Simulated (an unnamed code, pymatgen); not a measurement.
**Powder patterns of TlVN2 with pymatgen**

Aim: the powder lines of TlVN2, from the structure by a short script. A made-up structure: cell and coordinates come from a PBEsol relaxation of a made-up starting structure.

Library: pymatgen 2026.9.24; kinematic powder neutron diffraction, constant wavelength, bound coherent scattering lengths of natural elements, Lorentz factor 1/(sin² θ cos θ), nuclear scattering alone.

## Run 1: neutrons of λ = 1.622 Å

Contents of run.py:

```python
from pymatgen.analysis.diffraction.neutron import NDCalculator
from pymatgen.core import Lattice, Structure

s = Structure.from_spacegroup(
    "R-3m", Lattice.hexagonal(2.95367, 19.70319),
    ["Tl", "V", "N"],
    [[2/3, 1/3, 0.83333],
     [0, 0, 0],
     [0, 0, 0.71864]], tol=1e-3)
print(s.composition.formula, "|", len(s), "sites | density %.3f g/cm^3" % s.density)
calc = NDCalculator(wavelength=1.622)
pat = calc.get_pattern(s, two_theta_range=(10, 80))
print("2theta      d       I   hkl x multiplicity")
for tt, d, i, hkls in zip(pat.x, pat.d_hkls, pat.y, pat.hkls):
    if i >= 1:
        print("%7.3f %7.4f %7.2f  " % (tt, d, i) + " ".join("(" + " ".join(map(str, h["hkl"])) + ")x%d" % h["multiplicity"] for h in hkls))
```

```console
$ python run.py
```

```text
Tl3 V3 N6 | 12 sites | density 9.482 g/cm^3
2theta      d       I   hkl x multiplicity
 37.291  2.5367   36.63  (1 0 -1 1)x12
 38.242  2.4759   16.83  (1 0 -1 2)x12
 41.863  2.2701   84.41  (1 0 -1 4)x12
 43.486  2.1892   42.66  (0 0 0 9)x2
 44.418  2.1456  100.00  (1 0 -1 5)x12
 50.734  1.8930   11.06  (1 0 -1 7)x12
 54.402  1.7742    7.98  (1 0 -1 8)x12
 62.605  1.5609   22.99  (1 0 -1 10)x12
 66.617  1.4768   62.94  (2 -1 -1 0)x6
 67.110  1.4672    3.39  (1 0 -1 11)x12
 76.920  1.3039   26.86  (1 0 -1 13)x12
 78.905  1.2763   11.38  (2 0 -2 1)x12
 79.497  1.2683    5.43  (2 0 -2 2)x12
```

It took 1.4 s on 4 threads of Arm Neoverse V2, with other jobs on the host, peak memory 0.16 GiB.

13 lines are printed; the strongest is 015 at 44.42° (d = 2.146 Å).

**Reading.** The cell of run 1 is trigonal, R-3m. All indices obey -h+k+l=3n, so the lattice is rhombohedrally centred (R). The space group sets no further condition on zones or rows. Absences alone leave R3, R-3, R32, R3m and R-3m; intensities must choose among them. pymatgen writes hexagonal indices with four numbers and prints one member of each family of equal d, which need not be the member that the centring allows; its multiplicities count absent members too.

[Logs are printed without paths, hosts, clocks, repeated set-up lines and the standing remarks that a program may print on its own settings, such as how far it seeks lower states.]

[A formula made up here can match a known compound.]
